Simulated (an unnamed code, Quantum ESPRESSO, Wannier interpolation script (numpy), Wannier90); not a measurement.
# Is honeycomb Sb sheet capped with H on both sides topological?

Do the filled bands of honeycomb Sb sheet capped with H on both sides carry a topological index?

Program: the unnamed code. Level of theory: PBE, plane waves, spinors with spin–orbit coupling. Results are calculated unless marked as measured.

## Step 1: Set-up

The cell holds 4 atoms: 2 Sb and 2 H. Its edges and angles: a = 5.097 Å, b = 5.097 Å, c = 16.550 Å, α = 90.0°, β = 90.0°, γ = 120.0°. own sheet built from covalent radii, 13 A of vacuum; start for a relaxation. Vacuum lies along c.

 

## Step 2: Coarse relaxation

The built sheet is only a guess, so atoms and in-plane cell are relaxed first, cheaply: no spin–orbit coupling and a coarse mesh. The height of the cell is held.

Input file input.yaml:

```yaml
crystal:
  lattice:
    - [5.096572, 0.0, 0.0]
    - [-2.548286, 4.413761, 0.0]
    - [0.0, 0.0, 16.55]
  atoms:
    - { symbol: Sb, position: [0.33333333, 0.66666667, 0.50453172] }
    - { symbol: Sb, position: [0.66666667, 0.33333333, 0.49546828] }
    - { symbol: H, position: [0.33333333, 0.66666667, 0.60725076] }
    - { symbol: H, position: [0.66666667, 0.33333333, 0.39274924] }
kpoints:
  mp_grid: { grid: [4, 4, 1] }
scf:
  occupations: { method: fermi_dirac, width: 0.05 }
  max_iter: 100
  lower_state_search: "off"
hamiltonian:
  xc: pbe
  pseudopotentials: { kind: paw, paw: { folder: soft_1 } }
relax:
  adjacent_minimum: "off"
  f_tol: 0.05
  max_steps: 40
  cell: { fix: [c, alpha, beta] }
```

Command:

```console
dft run input.yaml --threads 4 --pin off --max-ram 10240MiB --backend cpu --events-out ev --progress --plain --runs-dir out
```

Numbers of over 12 decimals in the logs are rounded to 6 here.

The program printed:

```text
Engine: dft, aarch64-unknown-linux-gnu
Pseudopotentials: kind: paw
Pseudopotential: Sb, paw, valence charge 15, recommended cutoff 420 eV (normal), soft_1/Sb.paw
Pseudopotential: H, paw, valence charge 1, recommended cutoff 420 eV (normal), soft_1/H.paw
Functional definition: PBE
  parameter kappa = 0.804
  parameter beta = 0.066725
  exchange = pbe_x(kappa = kappa, mu = beta*pi^2/3)
[...]
cell:  # Å, volume = 399.8284 Å³
    - [5.281685, 0.0, 0]
    - [-2.640843, 4.574074, 0]
    - [0, 0, 16.55]
  atoms:
    - { symbol: Sb, position: [0.333333, 0.666667, 0.497507] }
    - { symbol: Sb, position: [0.666667, 0.333333, 0.502493] }
    - { symbol: H, position: [0.333333, 0.666667, 0.601677] }
    - { symbol: H, position: [0.666667, 0.333333, 0.398323] }
[key lines of the parts left out:]
SCF converged after 6 iterations
Free energy (F): -12999.952870 eV
Fermi energy:    -1.516409 eV
P = ⅓ Tr σ = 0.0207 GPa (0.207 kbar)
```

Elapsed: 3.2 s, on 4 threads of Arm Neoverse V1, shared host; peak memory 0.52 GiB.

Relaxation path:

| step | energy less that of the first step (eV) | largest force component (eV/Å) | pressure (GPa) | volume (Å³) |
| --- | --- | --- | --- | --- |
| 1 | 0.0000 | 0.8449 | 0.86 | 372.29 |
| 2 | -0.1124 | 0.6417 | 0.09 | 387.35 |
| 3 | -0.1578 | 0.1153 | 0.07 | 394.86 |
| 4 | -0.1614 | 0.0115 | 0.02 | 399.83 |
| 5* | -0.1636 | 0.0107 | 0.02 | 399.83 |

Relaxation steps marked * repeat the geometry before them on a plane-wave basis chosen anew for their cell, so energy and pressure can jump there.

The run keeps the 12 symmetry operations that it works with, so distortions that break them were not tested.

```csv
cell as run,before,after,change
a (Å),5.097,5.282,+3.6 %
b (Å),5.097,5.282,+3.6 %
```

The atoms that moved most (Å, along periodic axes as changes of fractional coordinates times the final cell, across vacuum about the mean position):

```
atom     dx     dy      dz  length
 Sb1  0.000  0.000  -0.116   0.116
 Sb2  0.000  0.000   0.116   0.116
  H4  0.000  0.000   0.092   0.092
  H3  0.000  0.000  -0.092   0.092
```

## Step 3: Relaxation

A finer mesh and a tighter force limit carry the relaxation on; a new start also renews the basis for the changed cell.

input.yaml, the sections that differ from step 2:

```yaml
crystal:
  lattice:
    - [5.2816851663, 0.0, 0.0]
    - [-2.6408425831, 4.5740735288, 0.0]
    - [0.0, 0.0, 16.55]
  atoms:
    - { symbol: Sb, position: [0.3333333333, 0.6666666667, 0.4975065636] }
    - { symbol: Sb, position: [0.6666666667, 0.3333333333, 0.5024934364] }
    - { symbol: H, position: [0.3333333333, 0.6666666667, 0.601677372] }
    - { symbol: H, position: [0.6666666667, 0.3333333333, 0.398322628] }
kpoints:
  mp_grid: { grid: [5, 5, 1] }
relax:
  adjacent_minimum: "off"
  f_tol: 0.01
  max_steps: 60
  cell: { fix: [c, alpha, beta] }
# scf, hamiltonian: as in step 2
```

The program printed:

```text
[...]
Crystal: 4 atoms, lattice volume = 399.828 Å³
Basis set: ecut = 420 eV, 7801 PW (Γ), exchange–correlation on 72×72×240 points (8 copies of the dense FFT grid, shifted against one another)
Bands: 20, of which v1, the nominal top of the filled ones, is band 16 counted from 1 (15 counted from 0)
Symmetry: 12 space group operations
[...]
k-points: 5 of 25
[...]
--- Relaxed structure (1 steps of the walk, 1 accepted, 1 SCFs on fresh bases) ---
[...]
cell:  # Å, volume = 399.8284 Å³
    - [5.281685, -2.886766473909106e-11, 0.0]
    - [-2.640843, 4.574074, 0.0]
    - [0.0, 0.0, 16.55]
  atoms:
    - { symbol: Sb, position: [0.333333, 0.666667, 0.497507] }
    - { symbol: Sb, position: [0.666667, 0.333333, 0.502493] }
    - { symbol: H, position: [0.333333, 0.666667, 0.601677372] }
    - { symbol: H, position: [0.666667, 0.333333, 0.398322628] }
[key lines of the parts left out:]
SCF converged after 8 iterations
Free energy (F): -12999.987177 eV
Fermi energy:    -1.519642 eV
P = ⅓ Tr σ = -0.0178 GPa (-0.178 kbar)
```

It took 1.8 s on 4 threads; peak memory 0.56 GiB.

Little changed from the start: no atom moved by 0.005 Å and no cell edge by 0.1 %.

## Step 4: SCF on spinors, the unnamed code

Spin–orbit coupling can change the order of the bands, so the run uses two-component states.

input.yaml: that of step 3 with these lines changed.

```diff
@@ -12,5 +12,13 @@
   mp_grid: { grid: [5, 5, 1] }
+  band_path:
+    path:
+      - [0.0, 0.0, 0.0]
+      - [0.5, 0.0, 0.0]
+      - [0.3333333333, 0.3333333333, 0.0]
+      - [0.0, 0.0, 0.0]
+    npoints: 15
 scf:
   occupations: { method: fermi_dirac, width: 0.05 }
-  max_iter: 100
+  n_extra_bands: 10
+  max_iter: 120
   lower_state_search: "off"
@@ -18,7 +26,10 @@
   xc: pbe
-  pseudopotentials: { kind: paw, paw: { folder: soft_1 } }
-relax:
-  adjacent_minimum: "off"
-  f_tol: 0.01
-  max_steps: 60
-  cell: { fix: [c, alpha, beta] }
+  pseudopotentials: { kind: paw_fr, paw: { folder: soft_1 } }
+magnetization:
+  noncollinear: true
+  spin_orbit: true
+output:
+  write_bands: true
+  eigenvalues: true
+checkpoint:
+  write: ck
```

The program printed:

```text
[...]
non-collinear run that drives no moment, with spin-orbit: no starting moment large enough to seed its density (crystal.atoms[].spin), no starting occupations that ask for one, no magnetisation constraint and no magnetic field, so the semilocal B_xc is pinned to zero
Crystal: 4 atoms, lattice volume = 399.828 Å³
Basis set: ecut = 420 eV, 7801 PW (Γ)
[...]
k-point 0: bands = [... 28 lower, -4.4207, -4.4207, -4.1568, -4.1568, -0.9280, -0.9280, -0.5671, -0.5671, ... 6 higher]
  k-point 1: bands = [... 28 lower, -4.5760, -4.5760, -3.7379, -3.7379, -0.6998, -0.6998, 0.0020, 0.0020, ... 6 higher]
  k-point 2: bands = [... 28 lower, -4.9072, -4.9072, -3.3375, -3.3375, 0.2221, 0.2221, 1.0094, 1.0094, ... 6 higher]
  k-point 4: bands = [... 28 lower, -5.2770, -5.2770, -2.3204, -2.3204, -0.4135, -0.4135, 1.2730, 1.2730, ... 6 higher]
[key lines of the parts left out:]
SCF converged after 7 iterations
Magnetization: |M| = 0.0000 μB,  M = (+0.0000, +0.0000, +0.0000) μB
Free energy (F): -13004.810649 eV
Fermi energy:    -1.581834 eV
```

It took 30 s on 4 threads; peak memory 1.4 GiB; 2 min of CPU time.

This step gave:

```yaml
fermi_energy: -1.582 eV
gap_the_smaller_of_mesh_and_path: 0.424 eV
```

The run, held to time reversal, converged; its Fermi energy lies at -1.58 eV on this program's zero.

## Step 5: Topological invariants

The run restarts from the converged density, follows the filled states over planes of the zone, and reads parities where the symmetry of the state allows it.

input.yaml: that of step 4 with these lines changed.

```diff
@@ -12,9 +12,2 @@
   mp_grid: { grid: [5, 5, 1] }
-  band_path:
-    path:
-      - [0.0, 0.0, 0.0]
-      - [0.5, 0.0, 0.0]
-      - [0.3333333333, 0.3333333333, 0.0]
-      - [0.0, 0.0, 0.0]
-    npoints: 15
 scf:
@@ -30,6 +23,5 @@
   spin_orbit: true
+checkpoint:
+  read: ck
 output:
-  write_bands: true
-  eigenvalues: true
-checkpoint:
-  write: ck
+  topological_invariants: true
```

The program printed:

```text
[...]
Crystal: 4 atoms, lattice volume = 399.828 Å³
Basis set: ecut = 420 eV, 7801 PW (Γ)
Bands: 42, of which v1, the nominal top of the filled ones, is band 32 counted from 1 (31 counted from 0)
Symmetry: 12 space group operations + 12 with time reversal
[...]
k-points: 5 of 25
[...]
--- Topological invariants of the lowest 32 bands, as many as the electrons (of this functional, at the state reached) ---
  two sampled axes: the sheet's index is ν = 1
  bands 32 and 33 are separated throughout the plane, as estimated from the states at the SCF's k-points
  smallest direct gap kept (no minimum is searched for): 0.4270 eV, known to 1.6e-3 eV, at k = (0.3354, 0.3354, 0.0000) in reciprocal vectors
  plane       ν
  k3 = 0      1
[key lines of the parts left out:]
Converged-ψ floor refinement (derivative, response, wavefunction or occupation consumer): ⟨swp⟩=7.2  Hψ=935  notcnv=0
SCF converged after 2 iterations
Magnetization: |M| = 0.0000 μB,  M = (+0.0000, +0.0000, +0.0000) μB
Free energy (F): -13004.810649 eV
Fermi energy:    -1.581811 eV
```

It took 20 s on 4 threads; peak memory 1.2 GiB.

Planes of the zone:

| normal | place | result |
| --- | --- | --- |
| b3 | centre | ν = 1 |

Odd-parity filled bands at the time-reversal-invariant points:

```csv
k,odd bands
"(0.0, 0.0, 0.0)",14
"(0.0, 0.5, 0.0)",16
"(0.5, 0.0, 0.0)",16
"(0.5, 0.5, 0.0)",16
```

The Z₂ index is 1: the filled bands are those of a quantum spin Hall system, with protected edge states across the direct gap.

## Step 6: What came out

* direct gap between filled and empty bands: open
* Z₂ index of the sheet: 1

In words: The Z₂ index is 1: the filled bands are those of a quantum spin Hall system, with protected edge states across the direct gap. Semilocal functionals can invert narrow gaps falsely.

[Logs and program files are shortened in this print: banners, set-up blocks, solver, clock and traceback lines can be left out without a mark of their own.]

[Logs are printed without paths, hosts, clocks, repeated set-up lines and the standing remarks that a program may print on its own settings, such as how far it seeks lower states.]

[Hosts, paths, dates, database ids (printed as entryN), source tags and the programs' standing remarks are cut or masked in the printed files.]

[Where a cell is said to come from a database of computed structures, the database is the Materials Project.]

[Lattice constants of own cells that a recipe calls measured were typed without a cited source.]

[This study's Quantum ESPRESSO runs used version 7.5.]
